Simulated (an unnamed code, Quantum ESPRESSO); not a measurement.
# TiOs in the Bh ordering: electron–phonon coupling with Quantum ESPRESSO, part 4 of 4

Each step names its level of theory.

So far, highest frequency, solved or plainly interpolated (cm⁻¹): step 4 (phonons and couplings with ph.x: Gaussian smearing of 0.2 eV) 331. The relaxed cell has a = 2.855, c = 4.083 Å (conventional setting).

The structure was built from a prototype and need not be the compound's stable phase.

### 7. Phonons and couplings with ph.x: Gaussian smearing of 0.2 eV (run 2)

Level of this step: DFT LDA, scalar-relativistic, plane waves, GBRV ultrasoft pseudopotentials (Quantum ESPRESSO).

ph.x gives each mode's frequency and linewidth; λ of a mode follows from Gaussian double-delta sums over the k mesh, here at four widths.

ph.in

```
phonons and couplings
&inputph
   prefix = 'x'
   outdir = './tmp'
   tr2_ph = 1.0d-15
   fildyn = 'x.dyn'
   fildvscf = 'dvscf'
   ldisp = .true.
   nq1 = 2
   nq2 = 2
   nq3 = 2
   electron_phonon = 'simple'
   el_ph_ngauss = 0
   el_ph_sigma = 0.00734986
   el_ph_nsigma = 4
   alpha_mix(1) = 0.5
   amass(1) = 190.23
   amass(2) = 47.867
/
```

The run is started by

```bash
$ OMP_NUM_THREADS=1 mpirun -n 4 ph.x -nk 4 -in ph.in > ph.x.log
```

Output:

```text
[banner, memory and clock lines left out]
Program PHONON v.7.5

     ./tmp/x.save/

     IMPORTANT: XC functional enforced from input :
     Exchange-correlation= PZ
                           (   1   1   0   0   0   0   0)
     Any further DFT definition will be discarded
     Please, verify this is what you really want

     G-vector sticks info

     Check: negative core charge=   -0.000008

     negative rho (up, down):  1.592E-01 0.000E+00
     Reading collected, re-writing distributed wavefunctions in ./tmp/

     Dynamical matrices for ( 2, 2, 2)  uniform grid of q-points
     (   4 q-points):
       N         xq(1)         xq(2)         xq(3)
       1   0.000000000   0.000000000   0.000000000
       2   0.000000000   0.000000000  -0.349643090
       3   0.000000000  -0.577350269   0.000000000
       4   0.000000000  -0.577350269  -0.349643090

     Number and degeneracy of irreps per q-point
       N         xq(1)         xq(2)         xq(3)   N irreps
       1   0.000000000   0.000000000   0.000000000       4
        2   2   1   1
       2   0.000000000   0.000000000  -0.349643090       4
        1   1   2   2
       3   0.000000000  -0.577350269   0.000000000       6
     No degeneracy
       4   0.000000000  -0.577350269  -0.349643090       6
     No degeneracy

     Saving dvscf to file. Distribute only q points, not irreducible representations.

     Calculation of q =    0.0000000   0.0000000   0.0000000

     phonons and couplings

     bravais-lattice index     =            4
     lattice parameter (alat)  =       5.3958  a.u.
     unit-cell volume          =     194.5557 (a.u.)^3
     number of atoms/cell      =            2
     number of atomic types    =            2
     kinetic-energy cut-off    =      45.0000  Ry
     charge density cut-off    =     360.0000  Ry
     convergence threshold     =      1.0E-15
     beta                      =       0.5000
     number of iterations used =            4
     Exchange-correlation= PZ
                           (   1   1   0   0   0   0   0)

     celldm(1)=    5.39580  celldm(2)=    0.00000  celldm(3)=    1.43003
     celldm(4)=    0.00000  celldm(5)=    0.00000  celldm(6)=    0.00000

     crystal axes: (cart. coord. in units of alat)
               a(1) = (  1.0000  0.0000  0.0000 )
               a(2) = ( -0.5000  0.8660  0.0000 )
               a(3) = (  0.0000  0.0000  1.4300 )

     reciprocal axes: (cart. coord. in units 2 pi/alat)
               b(1) = (  1.0000  0.5774 -0.0000 )
               b(2) = (  0.0000  1.1547  0.0000 )
               b(3) = (  0.0000 -0.0000  0.6993 )

     Atoms inside the unit cell:

     Cartesian axes

     site n.  atom      mass           positions (alat units)
        1  Os    190.2300   tau(    1) = (   -0.00000    0.57735    0.35751  )
        2  Ti     47.8670   tau(    2) = (    0.50000    0.28868    1.07252  )

     Computing dynamical matrix for
                    q = (   0.0000000   0.0000000   0.0000000 )

     13 Sym.Ops. (with q -> -q+G )

     G cutoff =  265.4942  (  22487 G-vectors)     FFT grid: ( 36, 36, 48)
     G cutoff =  132.7471  (   7929 G-vectors)  smooth grid: ( 24, 24, 36)

     number of k points=    95  Gaussian smearing, width (Ry)=  0.0147

     PseudoPot. # 1 for Os read from file:
     ./pseudo/Os.upf
     Pseudo is Ultrasoft + core correction, Zval = 16.0
     Using radial grid of  983 points,  8 beta functions with:
                l(1) =   0
                l(2) =   0
                l(3) =   1
                l(4) =   1
                l(5) =   2
                l(6) =   2
                l(7) =   3
                l(8) =   3
     Q(r) pseudized with  8 coefficients,  rinner =    1.150   1.150   1.150
                                                       1.150   1.150   1.150
                                                       1.150

     PseudoPot. # 2 for Ti read from file:
     ./pseudo/Ti.upf
     Pseudo is Ultrasoft + core correction, Zval = 12.0
     Using radial grid of  851 points,  6 beta functions with:
                l(1) =   0
                l(2) =   0
                l(3) =   1
                l(4) =   1
                l(5) =   2
                l(6) =   2
     Q(r) pseudized with  6 coefficients,  rinner =    1.000   1.000   1.000
                                                       1.000   1.000

     Mode symmetry, D_3h (-62m) point group:

     Atomic displacements:
     There are    4 irreducible representations

     Representation     1      2 modes -  To be done

     Representation     2      2 modes -  To be done

     Representation     3      1 modes -  To be done

     Representation     4      1 modes -  To be done

     Alpha used in Ewald sum =   2.8000

     negative rho (up, down):  1.592E-01 0.000E+00

     Representation #   1 modes #   1   2

     Self-consistent Calculation

     Pert. #  1: Fermi energy shift (Ry) =    -8.6736E-18     0.0000E+00
     Pert. #  2: Fermi energy shift (Ry) =    -7.9508E-19     0.0000E+00

      thresh= 1.000E-02 alpha_mix =  0.500 |ddv_scf|^2 =  4.253E-06

     Pert. #  1: Fermi energy shift (Ry) =    -1.4456E-18     0.0000E+00
     Pert. #  2: Fermi energy shift (Ry) =    -1.1203E-18     0.0000E+00

      thresh= 2.062E-04 alpha_mix =  0.500 |ddv_scf|^2 =  7.855E-08

     Pert. #  1: Fermi energy shift (Ry) =    -2.6744E-18     0.0000E+00
     Pert. #  2: Fermi energy shift (Ry) =    -1.6624E-18     0.0000E+00

      thresh= 2.803E-05 alpha_mix =  0.500 |ddv_scf|^2 =  2.993E-09

     Pert. #  1: Fermi energy shift (Ry) =     5.0596E-19     0.0000E+00
     Pert. #  2: Fermi energy shift (Ry) =    -1.6263E-18     0.0000E+00

      thresh= 5.470E-06 alpha_mix =  0.500 |ddv_scf|^2 =  4.495E-11

     Pert. #  1: Fermi energy shift (Ry) =    -1.8793E-18     0.0000E+00
     Pert. #  2: Fermi energy shift (Ry) =    -1.0481E-18     0.0000E+00

      thresh= 6.705E-07 alpha_mix =  0.500 |ddv_scf|^2 =  2.231E-12

     Pert. #  1: Fermi energy shift (Ry) =    -1.5179E-18     0.0000E+00
     Pert. #  2: Fermi energy shift (Ry) =    -3.2526E-19     0.0000E+00

      thresh= 1.493E-07 alpha_mix =  0.500 |ddv_scf|^2 =  2.242E-14

     Pert. #  1: Fermi energy shift (Ry) =     2.1684E-19     0.0000E+00
     Pert. #  2: Fermi energy shift (Ry) =    -1.6986E-18     0.0000E+00

      thresh= 1.497E-08 alpha_mix =  0.500 |ddv_scf|^2 =  2.076E-15

     Pert. #  1: Fermi energy shift (Ry) =    -1.1565E-18     0.0000E+00
     Pert. #  2: Fermi energy shift (Ry) =    -6.5052E-19     0.0000E+00

      thresh= 4.557E-09 alpha_mix =  0.500 |ddv_scf|^2 =  6.586E-17

     End of self-consistent calculation

     Convergence has been achieved

     Representation #   2 modes #   3   4

[...]
atomic species   valence    mass     pseudopotential
     Os               16.00   190.23000     Os( 1.00)
     Ti               12.00    47.86700     Ti( 1.00)

     12 Sym. Ops. (no inversion) found

   Cartesian axes

     site n.     atom                  positions (alat units)
         1        Os     tau(   1) = (  -0.0000000   0.5773503   0.3575074  )
         2        Ti     tau(   2) = (   0.5000000   0.2886751   1.0725223  )

     number of k points=   430  Gaussian smearing, width (Ry)=  0.0147

     Number of k-points >= 100: set verbosity='high' to print them.

     Dense  grid:    22487 G-vectors     FFT dimensions: (  36,  36,  48)

     Smooth grid:     7929 G-vectors     FFT dimensions: (  24,  24,  36)

     Check: negative core charge=   -0.000008

     The potential is recalculated from file :
     ./tmp/_ph0/x.q_4/x.save/charge-density

     negative rho (up, down):  1.592E-01 0.000E+00
     Starting wfcs are   23 atomic +    1 random wfcs

     Band Structure Calculation
     Davidson diagonalization with overlap

     ethr =  3.57E-11,  avg # of iterations = 13.4

     End of band structure calculation

     Number of k-points >= 100: set verbosity='high' to print the bands.

     the Fermi energy is    20.5875 ev

     Writing config to output data dir ./tmp/_ph0/x.q_4/x.save/ :
     XML data file

     phonons and couplings

     bravais-lattice index     =            4
     lattice parameter (alat)  =       5.3958  a.u.
     unit-cell volume          =     194.5557 (a.u.)^3
     number of atoms/cell      =            2
     number of atomic types    =            2
     kinetic-energy cut-off    =      45.0000  Ry
     charge density cut-off    =     360.0000  Ry
     convergence threshold     =      1.0E-15
     beta                      =       0.5000
     number of iterations used =            4
     Exchange-correlation= PZ
                           (   1   1   0   0   0   0   0)

     celldm(1)=    5.39580  celldm(2)=    0.00000  celldm(3)=    1.43003
     celldm(4)=    0.00000  celldm(5)=    0.00000  celldm(6)=    0.00000

     crystal axes: (cart. coord. in units of alat)
               a(1) = (  1.0000  0.0000  0.0000 )
               a(2) = ( -0.5000  0.8660  0.0000 )
               a(3) = (  0.0000  0.0000  1.4300 )

     reciprocal axes: (cart. coord. in units 2 pi/alat)
               b(1) = (  1.0000  0.5774 -0.0000 )
               b(2) = (  0.0000  1.1547  0.0000 )
               b(3) = (  0.0000 -0.0000  0.6993 )

     Atoms inside the unit cell:

     Cartesian axes

     site n.  atom      mass           positions (alat units)
        1  Os    190.2300   tau(    1) = (   -0.00000    0.57735    0.35751  )
        2  Ti     47.8670   tau(    2) = (    0.50000    0.28868    1.07252  )

     Computing dynamical matrix for
                    q = (   0.0000000  -0.5773503  -0.3496431 )

      5 Sym.Ops. (with q -> -q+G )

     G cutoff =  265.4942  (  22487 G-vectors)     FFT grid: ( 36, 36, 48)
     G cutoff =  132.7471  (   7929 G-vectors)  smooth grid: ( 24, 24, 36)

     number of k points=   430  Gaussian smearing, width (Ry)=  0.0147

     PseudoPot. # 1 for Os read from file:
     ./pseudo/Os.upf
     Pseudo is Ultrasoft + core correction, Zval = 16.0
     Using radial grid of  983 points,  8 beta functions with:
[...]
l(7) =   3
                l(8) =   3
     Q(r) pseudized with  8 coefficients,  rinner =    1.150   1.150   1.150
                                                       1.150   1.150   1.150
                                                       1.150

     PseudoPot. # 2 for Ti read from file:
     ./pseudo/Ti.upf
     Pseudo is Ultrasoft + core correction, Zval = 12.0
     Using radial grid of  851 points,  6 beta functions with:
                l(1) =   0
                l(2) =   0
                l(3) =   1
                l(4) =   1
                l(5) =   2
                l(6) =   2
     Q(r) pseudized with  6 coefficients,  rinner =    1.000   1.000   1.000
                                                       1.000   1.000

     Atomic displacements:
     There are    6 irreducible representations

     Representation     1      1 modes -  To be done

     Representation     2      1 modes -  To be done

     Representation     3      1 modes -  To be done

     Representation     4      1 modes -  To be done

     Representation     5      1 modes -  To be done

     Representation     6      1 modes -  To be done

     Alpha used in Ewald sum =   2.8000

     negative rho (up, down):  1.592E-01 0.000E+00

     Representation #   1 mode #   1

     Self-consistent Calculation

[...]
End of self-consistent calculation

     Convergence has been achieved

     Representation #   2 mode #   2

     Self-consistent Calculation

[...]
End of self-consistent calculation

     Convergence has been achieved

     Representation #   3 mode #   3

     Self-consistent Calculation

[...]
End of self-consistent calculation

     Convergence has been achieved

     Representation #   4 mode #   4

     Self-consistent Calculation

[...]
End of self-consistent calculation

     Convergence has been achieved

     Representation #   5 mode #   5

     Self-consistent Calculation

[...]
End of self-consistent calculation

     Convergence has been achieved

     Representation #   6 mode #   6

     Self-consistent Calculation

[...]
thresh= 8.069E-04 alpha_mix =  0.500 |ddv_scf|^2 =  7.319E-08

      thresh= 2.705E-05 alpha_mix =  0.500 |ddv_scf|^2 =  4.821E-08

      thresh= 2.196E-05 alpha_mix =  0.500 |ddv_scf|^2 =  2.855E-09

      thresh= 5.343E-06 alpha_mix =  0.500 |ddv_scf|^2 =  7.532E-11

      thresh= 8.679E-07 alpha_mix =  0.500 |ddv_scf|^2 =  2.515E-13

      thresh= 5.015E-08 alpha_mix =  0.500 |ddv_scf|^2 =  1.710E-14

      thresh= 1.308E-08 alpha_mix =  0.500 |ddv_scf|^2 =  2.551E-15

      thresh= 5.051E-09 alpha_mix =  0.500 |ddv_scf|^2 =  4.062E-16

     End of self-consistent calculation

     Convergence has been achieved

     Number of q in the star =    3
     List of q in the star:
          1   0.000000000  -0.577350269  -0.349643090
          2   0.500000000   0.288675135   0.349643090
          3  -0.500000000   0.288675135   0.349643090

     Diagonalizing the dynamical matrix

     q = (    0.000000000  -0.577350269  -0.349643090 )

 **************************************************************************
     freq (    1) =      -0.108824 [THz] =      -3.629989 [cm-1]
     freq (    2) =       2.588692 [THz] =      86.349479 [cm-1]
     freq (    3) =       3.243082 [THz] =     108.177587 [cm-1]
     freq (    4) =       5.110578 [THz] =     170.470528 [cm-1]
     freq (    5) =       5.336427 [THz] =     178.004061 [cm-1]
     freq (    6) =       8.398975 [THz] =     280.159642 [cm-1]
 **************************************************************************

     Gaussian Broadening:   0.007 Ry, ngauss=   0
     DOS = 13.214193 states/spin/Ry/Unit Cell at Ef= 20.588052 eV
     double delta at Ef =388.432169
[...]
Gaussian Broadening:   0.015 Ry, ngauss=   0
     DOS = 12.462497 states/spin/Ry/Unit Cell at Ef= 20.587513 eV
     double delta at Ef =245.392080
[...]
Gaussian Broadening:   0.022 Ry, ngauss=   0
     DOS = 13.027602 states/spin/Ry/Unit Cell at Ef= 20.580981 eV
     double delta at Ef =293.932727
[...]
lambda(    5)=  0.1409   gamma=   49.90 GHz
     lambda(    6)=  0.0982   gamma=   86.17 GHz

     Gaussian Broadening:   0.029 Ry, ngauss=   0
     DOS = 13.529206 states/spin/Ry/Unit Cell at Ef= 20.567645 eV
     double delta at Ef =345.424592
     lambda(    1)=  0.0000   gamma=   51.68 GHz
     lambda(    2)=  0.1764   gamma=   15.27 GHz
     lambda(    3)=  0.0732   gamma=    9.95 GHz
     lambda(    4)=  0.1788   gamma=   60.32 GHz
     lambda(    5)=  0.1630   gamma=   59.96 GHz
     lambda(    6)=  0.1235   gamma=  112.55 GHz
```

Numbers from this step:

- highest frequency, solved or plainly interpolated: 303.4 cm⁻¹

As ph.x prints them, no sum rule imposed; at the zone centre the sum is no linewidth. Double-delta sums:

```
q1   q2   q3  star  mode  omega (meV)  lambda_q, sigma 0.1 eV  lambda_q, sigma 0.2 eV  lambda_q, sigma 0.3 eV  lambda_q, sigma 0.4 eV  half width at sigma 0.2 (meV)
 0    0    0     1     1      -0.9276                       0                       0                       0                       0                              0
 0    0    0     1     2      -0.8549                       0                       0                       0                       0                              0
 0    0    0     1     3      -0.8549                       0                       0                       0                       0                              0
 0    0    0     1     4         14.4                   2.171                  0.9702                  0.6512                   0.544                          0.579
 0    0    0     1     5         14.4                   2.171                  0.9702                  0.6512                   0.544                          0.579
 0    0    0     1     6        29.03                  0.6305                  0.2441                  0.1522                   0.122                         0.5917
 0    0  0.5     1     1       -11.57                 -0.0512                 -0.1791                 -0.3442                 -0.4376                        0.06898
 0    0  0.5     1     2       -11.57                 -0.0512                 -0.1791                 -0.3442                 -0.4376                        0.06898
 0    0  0.5     1     3        6.012                  0.1754                  0.2848                  0.3479                   0.366                        0.02961
 0    0  0.5     1     4        6.012                  0.1754                  0.2848                  0.3479                   0.366                        0.02961
 0    0  0.5     1     5        15.83                  0.0258                  0.0358                  0.0524                  0.0605                        0.02581
 0    0  0.5     1     6        37.61                  0.0201                  0.0308                  0.0499                  0.0621                         0.1255
 0  0.5    0     3     1         8.03                  0.6651                  0.5699                  0.4538                  0.3943                         0.1057
 0  0.5    0     3     2        10.99                   1.175                  0.7609                  0.6017                  0.5321                         0.2647
 0  0.5    0     3     3         14.2                  0.1533                  0.1555                  0.1743                  0.1995                         0.0902
 0  0.5    0     3     4        16.79                   0.915                  0.5667                  0.4482                  0.4105                         0.4598
 0  0.5    0     3     5        18.98                  0.3943                  0.2522                  0.1957                  0.1873                         0.2613
 0  0.5    0     3     6         37.3                  0.3732                  0.2447                  0.1769                  0.1515                         0.9799
 0  0.5  0.5     3     1      -0.4501                       0                       0                       0                       0                        0.09123
 0  0.5  0.5     3     2        10.71                  0.2198                  0.1566                  0.1663                  0.1764                        0.05165
 0  0.5  0.5     3     3        13.41                  0.0355                  0.0402                  0.0604                  0.0732                         0.0208
 0  0.5  0.5     3     4        21.14                  0.1636                  0.1115                   0.153                  0.1788                         0.1433
 0  0.5  0.5     3     5        22.07                  0.2076                   0.123                  0.1409                   0.163                         0.1724
 0  0.5  0.5     3     6        34.74                  0.0262                    0.05                  0.0982                  0.1235                         0.1736
```

Between step 4 and this run (k-mesh 12×12×8) the value for the highest frequency, solved or plainly interpolated moves from 331 cm⁻¹ to 303 cm⁻¹ (-8 %).

### 8. Summary of results

```
phonon run of the rows without a label of their own : LDA, q 2×2×2, k 12×12×8
```

In the run with Gaussian smearing of 0.2 eV: a mode at q = (0, 0, 0.5) is imaginary, 93.3i cm⁻¹, so the lattice is unstable on these meshes and at this level, and no λ is read from its Gaussian sums. Spin–orbit coupling, left out here, matters for Os. The phonon runs are not spin-polarised. The structure was built by hand as an ordered model, and its stability against other phases was not tested.

[Logs are printed without paths, hosts, clocks, repeated set-up lines and the standing remarks that a program may print on its own settings, such as how far it seeks lower states.]

[Hosts, paths, dates, database ids (printed as entryN), source tags and the programs' standing remarks are cut or masked in the printed files.]
